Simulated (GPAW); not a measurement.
# 1T-VSe2 monolayer: work function by functional and basis, part 2 of 2

Wanted: work functions and dipole of 1T-VSe2 monolayer, with the cost of each level.

GPAW 26.7.0; GPAW, PAW setups; layer in a repeated cell with vacuum, relaxation of atoms and in-plane cell (the session's first sound run).

So far, upper work function (eV): step 3 (the slab's potential, PBE, GPAW) 5.00; step 4 (revPBE) 4.88; step 5 (LDA) 5.34; step 6 (GPAW, PAW setups) 5.34; step 7 (RPBE) 4.88.

**8. OptPBE vdW: xc = "optPBE-vdW"**

Level of this step: GPAW, PAW setups; slab in vacuum (GPAW).

The same geometry under optPBE-vdW, to see how far the functional moves the levels against the vacuum (the van der Waals functionals take revPBE setups).

Contents of run.py:

```python
import json
import numpy as np
from ase import Atoms
from gpaw import GPAW, PW

slab = Atoms(
    ['Se', 'V', 'Se'],
    positions=[
        [1.67580, 0.96752, 9.00000],
        [-0.00000, 0.00000, 10.57771],
        [0.00000, 1.93505, 12.15542]],
    cell=[[3.35159, 0.0, 0.0], [-1.6758, 2.90256, 0.0], [0.0, 0.0, 21.1554]],
    pbc=[True, True, False],
    magmoms=[0.0, 1.0, 0.0])

slab.calc = GPAW(mode=PW(400), xc='optPBE-vdW', kpts={'size': (12, 12, 1), 'gamma': True},
                 occupations={'name': 'fermi-dirac', 'width': 0.05}, nbands='160%',
                 convergence={'density': 1e-05}, maxiter=200,
                 poissonsolver={'dipolelayer': 'xy'},
                 symmetry={'tolerance': 1e-3}, txt='slab.txt')
result = {}
energy = slab.get_potential_energy()
fermi = slab.calc.get_fermi_level()
v = slab.calc.get_electrostatic_potential().mean((0, 1)) - fermi
n = slab.calc.get_pseudo_density().mean((0, 1))
L = slab.cell[2, 2]
z = np.arange(len(v)) * L / len(v)
low, high = slab.positions[:, 2].min(), slab.positions[:, 2].max()
below, above = np.interp([low - 6.8, high + 6.8], z, v)
slopes = [np.interp(x, z, np.gradient(v, z)) for x in (low - 6.8, high + 6.8)]
eps = np.array([[slab.calc.get_eigenvalues(k, s) for k in range(len(slab.calc.get_ibz_k_points()))]
                for s in range(slab.calc.get_number_of_spins())]) - fermi
top, bottom = eps[eps < 0].max(), eps[eps > 0].min()
dipole = slab.get_dipole_moment()[2]
print(f'energy {energy:.4f} eV, Fermi level {fermi:.4f} eV, dipole {dipole:.5f} e A')
print(f'potential 6.8 A off the faces, from the Fermi level: lower {below:.4f} eV, upper {above:.4f} eV')
print(f'slope of the potential there: lower {slopes[0]:.5f}, upper {slopes[1]:.5f} eV/A')
print(f'nearest levels on the mesh: {top:.4f} and {bottom:.4f} eV')
print('magnetic moment', round(slab.get_magnetic_moment(), 3))
result.update(energy=energy, fermi=fermi, dipole=dipole, below=below, above=above, slopes=slopes, edges=[top, bottom],
              z=z.tolist(), v=v.tolist(), n=n.tolist(), positions=slab.positions.tolist(),
              forces=slab.get_forces(apply_constraint=False).tolist(), moments=slab.get_magnetic_moments().tolist())
json.dump(result, open('result.json', 'w'))
```

The run is started by

```sh
$ OMP_NUM_THREADS=1 OPENBLAS_NUM_THREADS=1 python run.py
```

The program printed:

```text
energy -49.1292 eV, Fermi level -1.6666 eV, dipole 0.00034 e A
potential 6.8 A off the faces, from the Fermi level: lower 5.2281 eV, upper 5.2245 eV
slope of the potential there: lower -0.00001, upper 0.00001 eV/A
nearest levels on the mesh: -0.0144 and 0.0246 eV
magnetic moment 0.684
```

Run time: 83 s. Hardware: 1 thread of Intel Xeon Platinum 8259CL at 2.50GHz (Skylake/Cascade Lake), shared host; peak memory 0.39 GiB.

This step gave:

| Item | Value |
| --- | --- |
| levels nearest the Fermi level on the mesh | -0.01437, 0.02457 eV from the Fermi level |
| upper work function | 5.224 eV |
| lower work function | 5.228 eV |
| site moments | -0.03736, 0.6998, -0.03736 μB |
| sum of the site moments | 0.6251 μB |

Electrostatic potential energy of an electron (without an applied field's), less the Fermi level, planar mean against z:

z (Å), electrostatic potential energy of an electron (without an applied field's), less the Fermi level, planar mean (eV) and a bar from the least value:
```
      0.0        5.2 ##############################
      0.5        5.2 ##############################
      1.0        5.2 ##############################
      1.5        5.2 ##############################
      2.0        5.2 ##############################
      2.5        5.2 ##############################
      3.0        5.2 ##############################
      3.5        5.2 ##############################
      4.0        5.2 ##############################
      4.5        5.2 ##############################
      5.0        5.2 ##############################
      5.5        5.2 ##############################
      6.0        5.2 ##############################
      6.5        5.2 ##############################
      7.0        5.1 ##############################
      7.5        4.6 #############################
      8.0        2.5 ###########################
      8.5       -5.9 ################
      9.0      -19.6 
      9.5       -7.9 ##############
     10.0       -5.8 #################
     10.5      -12.9 ########
     11.0       -8.0 ##############
     11.5       -5.5 #################
     12.0      -17.7 ##
     12.5      -11.0 ##########
     13.0        0.9 #########################
     13.5        4.2 #############################
     14.0        5.0 ##############################
     14.5        5.2 ##############################
     15.0        5.2 ##############################
     15.5        5.2 ##############################
     16.0        5.2 ##############################
     16.5        5.2 ##############################
     17.0        5.2 ##############################
     17.5        5.2 ##############################
     18.0        5.2 ##############################
     18.5        5.2 ##############################
     19.0        5.2 ##############################
     19.5        5.2 ##############################
     20.0        5.2 ##############################
     20.5        5.2 ##############################
     21.0        5.2 ##############################
```

The upper face's work function is 5.224 eV, against 5.000 eV in the first plane-wave PBE run at this geometry.

**9. Real-space grid: mode = "fd"**

A real-space grid is a second complete basis, so it checks the plane-wave result.

Edit run.py of step 8 so:

```diff
@@ -3,3 +3,3 @@
 from ase import Atoms
-from gpaw import GPAW, PW
+from gpaw import GPAW
 
@@ -15,3 +15,3 @@
 
-slab.calc = GPAW(mode=PW(400), xc='optPBE-vdW', kpts={'size': (12, 12, 1), 'gamma': True},
+slab.calc = GPAW(mode='fd', h=0.18, xc='PBE', kpts={'size': (12, 12, 1), 'gamma': True},
                  occupations={'name': 'fermi-dirac', 'width': 0.05}, nbands='160%',
```

The program printed:

```text
energy -17.5249 eV, Fermi level -5.0015 eV, dipole 0.00019 e A
potential 6.8 A off the faces, from the Fermi level: lower 5.0034 eV, upper 4.9997 eV
slope of the potential there: lower -0.00000, upper 0.00000 eV/A
nearest levels on the mesh: -0.0124 and 0.0271 eV
magnetic moment 0.697
```

The job ended after 5 min (1 thread; peak memory 0.64 GiB).

This step gave:

| Quantity | Value |
| --- | --- |
| dipole along the normal | 1.89e-4 e·Å |
| levels nearest the Fermi level on the mesh | -0.01243, 0.02712 eV from the Fermi level |
| upper work function | 5.000 eV |
| lower work function | 5.003 eV |
| site moments | -0.03858, 0.7123, -0.03858 μB |
| sum of the site moments | 0.6351 μB |

The upper face's work function is 5.000 eV, against 5.000 eV in the first plane-wave PBE run at this geometry.

**10. Atomic orbitals: mode = "lcao"**

Atom-centred orbitals end a few angstrom from the surface, which tests how much the density's tail matters.

Edit run.py of step 9 so:

```diff
@@ -15,4 +15,4 @@
 
-slab.calc = GPAW(mode='fd', h=0.18, xc='PBE', kpts={'size': (12, 12, 1), 'gamma': True},
-                 occupations={'name': 'fermi-dirac', 'width': 0.05}, nbands='160%',
+slab.calc = GPAW(mode='lcao', basis='dzp', h=0.18, xc='PBE', kpts={'size': (12, 12, 1), 'gamma': True},
+                 occupations={'name': 'fermi-dirac', 'width': 0.05}, nbands='120%',
                  convergence={'density': 1e-05}, maxiter=200,
```

The program printed:

```text
energy -16.8301 eV, Fermi level -4.9073 eV, dipole 0.00019 e A
potential 6.8 A off the faces, from the Fermi level: lower 4.9091 eV, upper 4.9055 eV
slope of the potential there: lower -0.00000, upper -0.00000 eV/A
nearest levels on the mesh: -0.0810 and 0.0146 eV
magnetic moment 0.713
```

Wall time 5.2 min (1 thread); peak memory 0.28 GiB.

Numbers from this step:

| Quantity | Value |
| --- | --- |
| levels nearest the Fermi level on the mesh | -0.08096, 0.01462 eV from the Fermi level |
| upper work function | 4.905 eV |
| lower work function | 4.909 eV |
| site moments | -0.04031, 0.7338, -0.04031 μB |
| sum of the site moments | 0.6532 μB |

The upper face's work function is 4.905 eV, against 5.000 eV in the first plane-wave PBE run at this geometry.

**11. The ladder**

Times are for 1 thread of Intel Xeon Platinum 8259CL at 2.50GHz (Skylake/Cascade Lake), shared host. The series side by side:

| no. | run | upper work function (eV) | lower work function (eV) | time | memory (GiB) |
| --- | --- | --- | --- | --- | --- |
| 1 | pw | 5.000 | 5.003 | 63 s | 0.25 |
| 2 | revPBE | 4.884 | 4.888 | 62 s | 0.25 |
| 3 | LDA | 5.335 | 5.339 | 65 s | 0.24 |
| 4 | vdW DF2 | 5.337 | 5.341 | 82 s | 0.39 |
| 5 | RPBE | 4.878 | 4.882 | 64 s | 0.25 |
| 6 | optPBE vdW | 5.224 | 5.228 | 83 s | 0.39 |
| 7 | fd | 5.000 | 5.003 | 5 min | 0.64 |
| 8 | lcao | 4.905 | 4.909 | 5.2 min | 0.28 |

**12. Side by side**

Results and costs are gathered.

This step: comparison of work functions, dipole and cost (GPAW 26.7.0).

Ladder, by row:

| step | code | work function, upper (eV) | work function, lower (eV) | dipole (e Å) | wall time (s) | peak memory (GiB) | threads |
| --- | --- | --- | --- | --- | --- | --- | --- |
| pw | GPAW | 5 | 5.003 | 3.45e-4 | 63.48 | 0.25 | 1 |
| revPBE | GPAW | 4.884 | 4.888 | 3.44e-4 | 62.03 | 0.25 | 1 |
| LDA | GPAW | 5.335 | 5.339 | 3.49e-4 | 65.1 | 0.24 | 1 |
| vdW-DF2 | GPAW | 5.337 | 5.341 | 3.44e-4 | 81.89 | 0.39 | 1 |
| RPBE | GPAW | 4.878 | 4.882 | 3.44e-4 | 63.64 | 0.25 | 1 |
| optPBE-vdW | GPAW | 5.224 | 5.228 | 3.44e-4 | 83.33 | 0.39 | 1 |
| fd | GPAW | 5 | 5.003 | 1.89e-4 | 298.4 | 0.64 | 1 |
| lcao | GPAW | 4.905 | 4.909 | 1.89e-4 | 310.1 | 0.28 | 1 |

**13. A changed run**

One more run, with changed settings.

This step: GPAW, PAW setups; slab in vacuum (GPAW 26.7.0).

Edit run.py of step 10 so:

```diff
@@ -15,5 +15,5 @@
 
-slab.calc = GPAW(mode='lcao', basis='dzp', h=0.18, xc='PBE', kpts={'size': (12, 12, 1), 'gamma': True},
-                 occupations={'name': 'fermi-dirac', 'width': 0.05}, nbands='120%',
-                 convergence={'density': 1e-05}, maxiter=200,
+slab.calc = GPAW(mode='fd', h=0.4, xc='PBE', kpts={'size': (12, 12, 1), 'gamma': True},
+                 occupations={'name': 'fermi-dirac', 'width': 0.05}, nbands='160%',
+                 convergence={'density': 1e-05}, maxiter=50,
                  poissonsolver={'dipolelayer': 'xy'},
```

The program printed:

```text
energy -14.2259 eV, Fermi level -4.9272 eV, dipole 0.00019 e A
potential 6.8 A off the faces, from the Fermi level: lower 4.9290 eV, upper 4.9254 eV
slope of the potential there: lower -0.00000, upper 0.00000 eV/A
nearest levels on the mesh: -0.0131 and 0.0314 eV
magnetic moment 0.681
```

Wall time 41 s (1 thread); peak memory 0.18 GiB.

The run finished. A setting was moved off its sound value on purpose, so it serves as a test and not as the result.

The fault put into the input: a grid far too coarse (mode = "fd" and h = 0.4).

The two runs compared:

| quantity | this run | sound run | difference |
| --- | --- | --- | --- |
| upper work function (eV) | 4.9254 | 4.9998 | -0.0744 |
| lower work function (eV) | 4.9290 | 5.0034 | -0.0744 |
| sum of the site moments (μB) | 0.61113 | 0.63315 | -0.0220 |

One result that differs is the upper work function, 4.93 eV against 5.00 eV.

**14. Outcome**

```yaml
work_function_both_faces: 5.00 eV
dipole_along_the_normal: 3.5e-4 e Å, near the numerical noise
```

With plane waves and PBE the work function is 5.00 eV on the upper face and 5.00 eV on the lower. Over the sound runs of the table the upper face's work function spans 4.878 (RPBE) to 5.337 eV (vdW-DF2). The small printed dipole stands for a step of -6.4 meV from the lower to the upper face, and the probes find -3.6 meV; values this small are near the numerical noise of both. One magnetic start was tried; another order may lie lower. The layer's cell and atoms come from the relaxation; spin-orbit coupling and temperature are left out.

[Logs are printed without paths, hosts, clocks, repeated set-up lines and the standing remarks that a program may print on its own settings, such as how far it seeks lower states.]

[Hosts, paths, dates, database ids (printed as entryN), source tags and the programs' standing remarks are cut or masked in the printed files.]
